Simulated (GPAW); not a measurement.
## 1T-SbSI monolayer: dipole along the normal against field, fitted and tested on a withheld row

System: 1T-SbSI monolayer, 1 I, 1 Sb and 1 S in the cell. Cell as run: a = 4.084, b = 4.084, c = 17.446 Å, angles 90.0, 90.0, 120.0°, 3 atoms. From the study “Screening of a field by 1T-SbSI monolayer”.

Method: GPAW, PAW setups; layer in a repeated cell with vacuum, relaxation of atoms and in-plane cell; induced dipole against applied field (GPAW 26.7.0). Settings shared by all rows: cutoff 400 eV. The levels nearest the Fermi level on the mesh lie 1.57 eV apart, so the slab is gapped there: the smearing puts the Fermi level inside the gap, and from either face the ionisation energy is the work function plus 0.83 eV. Both are Kohn-Sham levels on the mesh, and semilocal gaps are too small, so the affinity tends to come out too large and the ionisation energy too small. The relaxation of atoms and cell ran in a fully periodic cell without the dipole layer, so the atoms of this polar layer felt a small spurious field. The layer's cell and atoms come from the relaxation; spin-orbit coupling and temperature are left out.

Results; the value marked ? is withheld:

| field (V/Å) | dipole along the normal (e·Å) |
| --- | --- |
| -0.2 | ? |
| -0.1 | -0.0763 |
| -0.05 | -0.0545 |
| 0 | -0.0328 |
| 0.05 | -0.0109 |
| 0.1 | 0.0108 |
| 0.2 | 0.0544 |
| 0.3 | 0.0980 |

Q: Choose a law, fit it, and give the withheld dipole along the normal (field = -0.2 V/Å).

**Law.** In a weak field the induced dipole is proportional to the field, so the points should lie on a straight line whose intercept is the permanent dipole. In symbols, p = c0 + c1 F, with dipole along the normal in e·Å.

**Fit.** Least squares on 7 rows: the means are 0.0714286 for F and -0.00161429 for the value; the sums about the means are Sxx = 0.119286 and Sxy = 0.0519771. So c1 = Sxy/Sxx = 0.435737 and c0 = -0.00161429 − c1 × 0.0714286 = -0.032738.

| field (V/Å) | computed | fit | computed − fit |
| --- | --- | --- | --- |
| -0.1 | -0.0763 | -0.07631 | 0.00001 |
| -0.05 | -0.0545 | -0.05452 | 0.00002 |
| 0 | -0.0328 | -0.03274 | -0.00006 |
| 0.05 | -0.0109 | -0.01095 | 0.00005 |
| 0.1 | 0.0108 | 0.01084 | -0.00004 |
| 0.2 | 0.0544 | 0.05441 | -0.00001 |
| 0.3 | 0.0980 | 0.09798 | 0.00002 |

The slope, 0.436 e Å²/V, is the response of the cell; times 14.40 eV Å it is a polarisability volume α of 6.27 Å³. Over the cell's area of 14.44 Å², 4πα/A = 5.46 Å, which in a slab model is d (1 − 1/ε).

**Prediction.** At field = -0.2 V/Å the law predicts -0.11989 e·Å. The computed value is -0.1198 e·Å, 0.00009 above the prediction (0.1 % of it). The row lies beyond the fitted rows, so this is an extrapolation. The miss is 2.4 times the rms residual of the fit, 0.00004.

Measured cost of this study's runs, whether or not they are used above (GPAW, whole script, PBE, SbSI, 3 atoms, k-mesh 9×9, cutoff 400 eV): 8 runs, 15 to 44 s each, on 1 thread of Intel Xeon Platinum 8375C at 2.90GHz (Ice Lake), shared host.

[Hosts, paths, dates, database ids (printed as entryN), source tags and the programs' standing remarks are cut or masked in the printed files.]
